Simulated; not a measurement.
# Li on W(100): change of the work function, part 4 of 5

Aim: the work function of W(100) at several coverages of Li (hollow site), and the dipole that each adsorbate carries.

Plane-wave DFT, PBE, built-in PAW.

So far, work function, upper face (eV): step 2 (the clean slab) 4.14; step 3 (21 atoms, coverage 0.25 ML, cell 2x2) 3.61; step 4 (22 atoms, coverage 0.5 ML, cell 2x2) 2.98; step 5 (6 atoms, coverage 1 ML, cell 1x1) 3.11.

## 7. The slab at 0.25 ML, atoms frozen

This step: plane-wave DFT, PBE, built-in PAW.

System of this step: LiW20 (Li/W(100)). The cell holds 21 atoms: 20 W and 1 Li. Cell: a = 6.320 Å, b = 6.320 Å, c = 26.295 Å, α = 90.0°, β = 90.0°, γ = 90.0°. Vacuum lies along c.

To see where the charge goes, the covered slab, the bare substrate and the adsorbate layer are each run at the same frozen positions and on the same grid.

Input file input.yaml:

```yaml
crystal:
  lattice:
    - [6.32, 0.0, 0.0]
    - [0.0, 6.32, 0.0]
    - [0.0, 0.0, 26.2945174576]
  atoms:
    - { symbol: W, position: [0.0, 0.0, 0.3422766748] }
    - { symbol: W, position: [0.25, 0.25, 0.4023652465] }
    - { symbol: W, position: [0.0029220257, 0.0029220257, 0.4627534608] }
    - { symbol: W, position: [0.25, 0.25, 0.528881346] }
    - { symbol: W, position: [-0.0219174888, -0.0219174888, 0.5804594592] }
    - { symbol: W, position: [0.0, 0.5, 0.3422766748] }
    - { symbol: W, position: [0.25, 0.75, 0.4023652465] }
    - { symbol: W, position: [0.0029220257, 0.4970779743, 0.4627534608] }
    - { symbol: W, position: [0.25, 0.75, 0.5243814027] }
    - { symbol: W, position: [-0.0219174888, 0.5219174888, 0.5804594592] }
    - { symbol: W, position: [0.5, 0.0, 0.3422766748] }
    - { symbol: W, position: [0.75, 0.25, 0.4023652465] }
    - { symbol: W, position: [0.4970779743, 0.0029220257, 0.4627534608] }
    - { symbol: W, position: [0.75, 0.25, 0.5243814027] }
    - { symbol: W, position: [0.5219174888, -0.0219174888, 0.5804594592] }
    - { symbol: W, position: [0.5, 0.5, 0.3422766748] }
    - { symbol: W, position: [0.75, 0.75, 0.4023652465] }
    - { symbol: W, position: [0.4970779743, 0.4970779743, 0.4627534608] }
    - { symbol: W, position: [0.75, 0.75, 0.5203102177] }
    - { symbol: W, position: [0.5219174888, 0.5219174888, 0.5804594592] }
    - { symbol: Li, position: [0.25, 0.25, 0.6442546168] }
kpoints:
  mp_grid: { grid: [5, 5, 1] }
hamiltonian:
  xc: pbe
scf:
  occupations: { method: fermi_dirac, width: 0.1 }
  convergence: { dr2_threshold: 1.0e-08 }
efield:
  axis: 3
  dipole_correction: true
  ramp_position: 0.97
  ramp_width: 0.06
output:
  write_potential: true
  write_density: true
  volumetric_format: npy
```

Launch:

```
dft run input.yaml --threads 4 --pin off --max-ram 12288MiB --backend cpu --events-out ev --progress --plain --runs-dir out
```

Numbers of over 12 decimals in the logs are rounded to 6 here.

Output:

```text
[...]
Crystal: 21 atoms, lattice volume = 1050.266 Å³
Basis set: ecut = 420 eV, 20523 PW (Γ)
Bands: 170, of which v1, the nominal top of the filled ones, is band 142 counted from 1 (141 counted from 0)
Symmetry: 8 space group operations
[...]
k-points: 6 of 25
[...]
SCF iter   1: F=—  HF=-207881.786717 eV  |F-HF|=—  |Δ(HF+E_count)|=         —  Δρ=5.34e-3  dr2=1.14e0  ethr=1.77e-3  p=0.220 e·Å  D=3.79e-2 V/Å  ΔV_dip=-1.00 eV  dr2_dipole=2.48e-1  V_vac-E_F(+/−)=3.39/4.39 eV  ⟨swp⟩=10.5  Hψ=5338  notcnv=0
[...]
SCF iter  10: F=-207881.702884 eV  HF=-207881.702884 eV  |F-HF|=2.91e-10  |Δ(HF+E_count)|=   1.22e-8  Δρ=4.41e-7  dr2=4.88e-9  ethr=3.53e-12  p=0.140 e·Å  D=2.41e-2 V/Å  ΔV_dip=-0.63 eV  dr2_dipole=5.92e-11  V_vac-E_F(+/−)=3.61/4.24 eV  ⟨swp⟩=7.7  Hψ=2978  notcnv=0
SCF 1 converged in 10 iterations: F = -207881.702884 eV  dr2 = 4.88e-9
[...]
SCF converged after 10 iterations
Free energy (F): -207881.702884 eV
[...]
Internal energy: -207881.003676 eV  (E = F + TS)
E sigma→0 (E₀):  -207881.353280 eV
Entropy (-TS):   -0.699208 eV (-33.296 meV/atom)
Fermi energy:    4.210300 eV
Dipole field:    D = 0.024090 V/Å  (p = 0.139824 e·Å, saw-weighted, corrected)
Work function:   Φ+ = 3.6058 eV   Φ− = 4.2393 eV
[...]
--- Band table (eV; the first three rows and the last of 6) ---
  k-point 0: bands = [... 138 lower, 4.1960, 4.2264, 4.2264, 4.3392, 4.3844, 4.3844, 4.4778, 5.1051, ... 24 higher]
  k-point 1: bands = [... 138 lower, 4.0355, 4.2008, 4.2771, 4.3598, 4.3832, 4.5535, 4.8097, 4.8911, ... 24 higher]
  k-point 2: bands = [... 138 lower, 3.9264, 4.1400, 4.2051, 4.3348, 4.4286, 4.6228, 4.6786, 4.7577, ... 24 higher]
  k-point 5: bands = [... 138 lower, 3.8708, 3.9326, 3.9861, 4.0032, 4.0548, 4.1542, 4.2469, 4.2651, ... 24 higher]
```

Elapsed: 54 s, on 4 threads of Arm Neoverse V2, shared host; peak memory 3.6 GiB.

Numbers from this step:

```
energy at zero smearing        : -207881.3533 eV
work function, upper face      : 3.606 eV
work function, lower face      : 4.239 eV
dipole along the normal        : 0.1398 e·Å
step between the vacuum levels : -0.6334 eV
```

The work function of the upper face is 3.61 eV.

## 8. The substrate of the 0.25 ML cell alone

System of this step: Li/W(100), substrate alone, atoms held. The cell holds 20 atoms: 20 W. Cell: a = 6.320 Å, b = 6.320 Å, c = 26.295 Å, α = 90.0°, β = 90.0°, γ = 90.0°. Vacuum lies along c.

The second part, atoms unmoved.

input.yaml, as its differences from that of step 7:

```diff
@@ -26,3 +26,2 @@
     - { symbol: W, position: [0.5219174888, 0.5219174888, 0.5804594592] }
-    - { symbol: Li, position: [0.25, 0.25, 0.6442546168] }
 kpoints:
```

Output:

```text
[...]
Crystal: 20 atoms, lattice volume = 1050.266 Å³
Basis set: ecut = 420 eV, 20523 PW (Γ)
Bands: 168, of which v1, the nominal top of the filled ones, is band 140 counted from 1 (139 counted from 0)
Symmetry: 8 space group operations
[...]
k-points: 6 of 25
[...]
SCF iter   1: F=—  HF=-207676.222166 eV  |F-HF|=—  |Δ(HF+E_count)|=         —  Δρ=5.69e-3  dr2=1.64e0  ethr=1.77e-3  p=-0.019 e·Å  D=-3.32e-3 V/Å  ΔV_dip=0.09 eV  dr2_dipole=1.75e-1  V_vac-E_F(+/−)=4.43/4.35 eV  ⟨swp⟩=10.7  Hψ=5342  notcnv=0
[...]
SCF iter  10: F=-207676.106270 eV  HF=-207676.106270 eV  |F-HF|=1.19e-9  |Δ(HF+E_count)|=   1.11e-8  Δρ=3.09e-7  dr2=2.51e-9  ethr=3.57e-12  p=0.000 e·Å  D=6.83e-5 V/Å  ΔV_dip=-0.00 eV  dr2_dipole=2.54e-10  V_vac-E_F(+/−)=4.23/4.24 eV  ⟨swp⟩=6.8  Hψ=2824  notcnv=0
SCF 1 converged in 10 iterations: F = -207676.106270 eV  dr2 = 2.51e-9
[...]
SCF converged after 10 iterations
Free energy (F): -207676.106270 eV
[...]
Internal energy: -207675.399771 eV  (E = F + TS)
E sigma→0 (E₀):  -207675.753021 eV
Entropy (-TS):   -0.706499 eV (-35.325 meV/atom)
Fermi energy:    3.932739 eV
Dipole field:    D = 0.000078 V/Å  (p = 0.000451 e·Å, saw-weighted, corrected)
Work function:   Φ+ = 4.2334 eV   Φ− = 4.2355 eV
[...]
--- Band table (eV; the first three rows and the last of 6) ---
  k-point 0: bands = [... 136 lower, 3.7816, 3.9638, 3.9638, 4.0357, 4.0493, 4.0843, 4.0843, 4.1856, ... 24 higher]
  k-point 1: bands = [... 136 lower, 3.7545, 3.7646, 3.9174, 4.0823, 4.1137, 4.1218, 4.2622, 4.5478, ... 24 higher]
  k-point 2: bands = [... 136 lower, 3.5337, 3.6467, 3.9370, 4.0855, 4.2472, 4.2510, 4.3901, 4.4594, ... 24 higher]
  k-point 5: bands = [... 136 lower, 3.5897, 3.6656, 3.6824, 3.7337, 3.7356, 3.8247, 3.9202, 3.9826, ... 24 higher]
```

Wall time 53 s (4 threads); peak memory 3.5 GiB.

Numbers from this step:

```yaml
energy_at_zero_smearing: -207675.7530 eV
work_function_upper_face: 4.233 eV
dipole_along_the_normal: 4.51e-4 e·Å
```

The work function of the upper face is 4.23 eV.

## 9. The adsorbate layer of the 0.25 ML cell alone

System of this step: Li/W(100), adsorbate layer alone, atoms held. The cell holds 1 atom: 1 Li. Its edges and angles: a = 6.320 Å, b = 6.320 Å, c = 26.295 Å, α = 90.0°, β = 90.0°, γ = 90.0°. Vacuum lies along c.

The third part; a free layer of atoms may carry a moment, so spin is on.

input.yaml, the sections that differ from step 8:

```yaml
crystal:
  lattice:
    - [6.32, 0.0, 0.0]
    - [0.0, 6.32, 0.0]
    - [0.0, 0.0, 26.2945174576]
  atoms:
    - { symbol: Li, position: [0.25, 0.25, 0.6442546168], spin: 1.0 }
magnetization:
  spin_polarized: true
# kpoints, hamiltonian, scf, efield, output: as in step 8
```

Output:

```text
[...]
Crystal: 1 atoms, lattice volume = 1050.266 Å³
Basis set: ecut = 420 eV, 20523 PW (Γ)
Bands: 6, of which v1, the nominal top of the filled ones, is band 2 counted from 1 (1 counted from 0)
Symmetry: 8 space group operations
k-points: 6 of 25
[...]
Starting moments: Σ|m| = 1 μB on 1 of 1 site
[...]
SCF iter   8: F=—  HF=-203.070505 eV  |F-HF|=—  |Δ(HF+E_count)|=   1.46e-2  Δρ=1.77e-4 (↑1.77e-4 ↓5.58e-5)  dr2=1.75e-3  dr2_m=9.00e-5  M=0.983 μB ∫|m|=0.983 μB  β_m=1.20  ethr=2.21e-6  p=0.000 e·Å  D=2.79e-6 V/Å  ΔV_dip=-0.00 eV  dr2_dipole=2.86e-11  V_vac-E_F(+/−)=2.69/2.69 eV  ⟨swp⟩=2.7  Hψ=137  notcnv=0
[...]
spin-set hold released at iteration 8 (site moments contracting): the magnetisation degrees of freedom join the quasi-Newton model from the next iteration; the mixer history was flushed
SCF iter   9: F=—  HF=-203.077073 eV  |F-HF|=—  |Δ(HF+E_count)|=   6.57e-3  Δρ=9.99e-5 (↑9.99e-5 ↓7.17e-5)  dr2=1.47e-3  dr2_m=5.64e-6  M=1.000 μB ∫|m|=1.000 μB  β_m=1.20  ethr=2.21e-6  p=0.000 e·Å  D=1.85e-6 V/Å  ΔV_dip=-0.00 eV  dr2_dipole=7.90e-12  V_vac-E_F(+/−)=2.47/2.47 eV  ⟨swp⟩=4.0  Hψ=281  notcnv=0  κ⁻¹=1.0e0(r=1)
density mixer auto → broyden: gapped, with many states about μ (density of states about μ 0.28 of a free-electron gas's, 20 screened modes)
SCF iter  10: F=—  HF=-203.085576 eV  |F-HF|=—  |Δ(HF+E_count)|=   8.50e-3  Δρ=6.47e-5 (↑4.76e-5 ↓6.47e-5)  dr2=3.91e-5  dr2_m=2.93e-5  M=1.000 μB ∫|m|=1.000 μB  β_m=1.20  ethr=2.21e-6  p=0.000 e·Å  D=3.36e-7 V/Å  ΔV_dip=-0.00 eV  dr2_dipole=3.16e-13  V_vac-E_F(+/−)=2.43/2.43 eV  ⟨swp⟩=3.1  Hψ=184  notcnv=0  κ⁻¹=4.1e-2(r=2)
[...]
SCF iter  23: F=-203.091882 eV  HF=-203.091882 eV  |F-HF|=0.00e0  |Δ(HF+E_count)|=  4.26e-13  Δρ=2.08e-10 (↑2.08e-10 ↓2.37e-11)  dr2=1.42e-15  dr2_m=1.08e-16  M=1.000 μB ∫|m|=1.000 μB  ethr=1.00e-12  p=0.000 e·Å  D=2.42e-7 V/Å  ΔV_dip=-0.00 eV  dr2_dipole=7.62e-18  V_vac-E_F(+/−)=2.41/2.41 eV  ⟨swp⟩=1.5  Hψ=270  notcnv=0
SCF 1 converged in 23 iterations: F = -203.091882 eV  dr2 = 1.42e-15
[...]
this state was not tested for a lower state beside it, because the mixer in use, unlike msr1, does not test its closes by its own steps (another_mixer; see scf.mixing.algorithm and scf.lower_state_search)
SCF converged after 23 iterations
an eigenvalue changed by more than its tolerance at an iteration that met the thresholds in force, so the SCF went on 5 times, its first undamped step at iteration 19: the last check found none over its tolerance
Magnetization: 1.0000 μB (2.0000 up, 1.0000 down)
Absolute magnetization: 1.0000 μB (∫|ρ↑−ρ↓|)
[...]
Per-site moments (μB) at R_I (Å): [(0.853823, 2.607)]
Free energy (F): -203.091882 eV
[...]
Internal energy: -203.090720 eV  (E = F + TS)
E sigma→0 (E₀):  -203.091301 eV
Entropy (-TS):   -0.001161 eV (-1.161 meV/atom)
Fermi energy:    -2.265339 eV
Dipole field:    D = 0.000000 V/Å  (p = 0.000001 e·Å, saw-weighted, corrected)
Work function:   Φ+ = 2.4099 eV   Φ− = 2.4099 eV
[...]
--- Band table (eV; the first three rows and the last of 12) ---
[...]
```

Wall time 11 s (4 threads); peak memory 0.89 GiB; 36 s of CPU time.

Numbers from this step:

- energy at zero smearing: -203.0913 eV
- total moment: 1.0000 μB
- site moments: 0.8538 μB
- dipole along the normal: 1.42e-6 e·Å

Site moment by atom:

```csv
atom,site moment (μB)
Li1,0.854
```

The free layer carries a moment of 1.0 μB a cell.

## 10. Density difference at 0.25 ML

This step: plane-wave DFT, PBE, built-in PAW; density difference on adsorption.

The densities of the parts are taken from that of the whole and averaged over planes; the first moment of what is left gives the step in the potential.

Numbers from this step:

```yaml
largest_charge_moved: 0.004239 e/Å²
potential_step_from_the_moved_charge: -0.6311 eV
```

Planar mean, whole system less its parts. Electron density difference against z:

```csv
z (Å),electron density difference (e/Å³)
6,3.7e-7
7,1.4e-5
8,-1.0e-5
9,5.9e-6
10,8.4e-5
11,-1.7e-4
12,1.1e-4
13,-6.5e-6
14,-8.0e-4
15,-0.00200
16,0.00382
17,0.00368
18,-0.00281
19,-0.00135
20,-3.0e-4
21,-5.5e-5
22,-9.0e-6
23,-1.3e-6
24,-1.9e-7
```

Planar mean, whole system less its parts. Electrons moved below z against z:

```csv
z (Å),electrons moved below z (e/Å²)
6,-2.9e-7
7,5.6e-6
8,2.2e-5
9,-2.1e-5
10,-7.6e-6
11,-4.7e-5
12,-7.7e-5
13,-5.5e-5
14,-1.5e-4
15,-0.00171
16,-0.00213
17,0.00365
18,0.00295
19,8.0e-4
20,1.6e-4
21,2.7e-5
22,4.3e-6
23,7.6e-7
24,2.5e-7
```

## 11. Varying the input

This step: plane-wave DFT, PBE, built-in PAW.

System of this step: LiW5 (Li/W(100)). The cell holds 6 atoms: 5 W and 1 Li. Its edges and angles: a = 3.160 Å, b = 3.160 Å, c = 26.295 Å, α = 90.0°, β = 90.0°, γ = 90.0°. Vacuum lies along c.

An input spoilt on purpose, to show how the run answers: it repeats the earlier run at 1 ML with efield.ramp_width from 0.06 to 0.9, and scf.max_iter set to 75.

Input file input.yaml:

```yaml
crystal:
  lattice:
    - [3.16, 0.0, 0.0]
    - [0.0, 3.16, 0.0]
    - [0.0, 0.0, 26.2945174576]
  atoms:
    - { symbol: W, position: [0.0, 0.0, 0.3422766748] }
    - { symbol: W, position: [0.5, 0.5, 0.4023652465] }
    - { symbol: W, position: [0.0, 0.0, 0.462337423] }
    - { symbol: W, position: [0.5, 0.5, 0.5248322026] }
    - { symbol: W, position: [0.0, 0.0, 0.5790518388] }
    - { symbol: Li, position: [0.5, 0.5, 0.6577233252] }
kpoints:
  mp_grid: { grid: [10, 10, 1] }
hamiltonian:
  xc: pbe
scf:
  occupations: { method: fermi_dirac, width: 0.1 }
  convergence: { dr2_threshold: 1.0e-08 }
  max_iter: 75
efield:
  axis: 3
  dipole_correction: true
  ramp_position: 0.97
  ramp_width: 0.9
relax:
  f_tol: 0.02
  max_steps: 60
  constraints: [{ sites: [0, 1] }]
output:
  bader: true
  write_potential: true
  write_density: true
  volumetric_format: npy
```

Output:

```text
The last accepted step is kept in <dir> (removed where the run ends without a failure and the disk answers)
Engine: dft, aarch64-unknown-linux-gnu
Pseudopotentials: kind: paw
Pseudopotential: W, paw, valence charge 14, recommended cutoff 420 eV (normal), W.paw
Pseudopotential: Li, paw, valence charge 3, recommended cutoff 420 eV (normal), Li.paw
Functional definition: PBE
  parameter kappa = 0.804
  parameter beta = 0.066725
  exchange = pbe_x(kappa = kappa, mu = beta*pi^2/3)
  correlation = pbe_c(beta = beta)
Crystal: 6 atoms, lattice volume = 262.567 Å³
Basis set: ecut = 420 eV, 5199 PW (Γ), exchange–correlation on 48×48×360 points (8 copies of the dense FFT grid, shifted against one another)
Bands: 44, of which v1, the nominal top of the filled ones, is band 37 counted from 1 (36 counted from 0)
Symmetry: 8 space group operations
Space group: P4mm (ITA 99), of the structure as read, at distance tolerance 6.4e-5 Å
k-points: 21 of 100
Non-local potential: W, projectors of the file, l = 0: 3, l = 1: 2, l = 2: 2, l = 3: 1
Non-local potential: Li, projectors of the file, l = 0: 3, l = 1: 2, l = 2: 1
PAW form: soft (Blöchl's): semilocal exchange-correlation on the pseudo side does not see the compensation charge
PAW one-centre angular grid: W, 590 points (default); XC on 64 Gauss nodes
PAW one-centre angular grid: Li, 110 points (default); XC on 64 Gauss nodes
Initial density: superposition of atomic densities (neutral atoms: chi_scale 0, normalization atom), corrected by the library's trained network
Initial wavefunctions: pseudopotential atomic-orbital guess
Functional: x = pbe(κ = 0.804, μ = 0.219515), c = pbe(β = 0.066725)
Error: efield: ion 0 (W) at fractional coordinate 0.3423 along the field axis lies inside the sawtooth ramp with 2 of the planes that the density is read on at each end, [0.9589, 0.8811] — the ramp must sit in vacuum (an ion there feels the fictitious reversed slope); set or move the ramp (efield.ramp_position / ramp_width) or move the geometry
```

It took 0.17 s on 4 threads; peak memory 0.33 GiB.

The input was rejected at the start.

The program's message: “Error: efield: ion 0 (W) at fractional coordinate 0.3423 along the field axis lies inside the sawtooth ramp with 2 of the planes that the density is read on at each end, [0.9589, 0.8811] — the ramp mu …”

The fault put into the input: a ramp so wide that it reaches the atoms.

[end of part 4 of 5]

[Logs are printed without paths, hosts, clocks, repeated set-up lines and the standing remarks that a program may print on its own settings, such as how far it seeks lower states.]

[Hosts, paths, dates, database ids (printed as entryN), source tags and the programs' standing remarks are cut or masked in the printed files.]

[Maps of the electrostatic potential energy from the program leave out the sawtooth potential of an applied field or a dipole correction, so their vacuum need not be flat; planar profiles and work functions include it.]
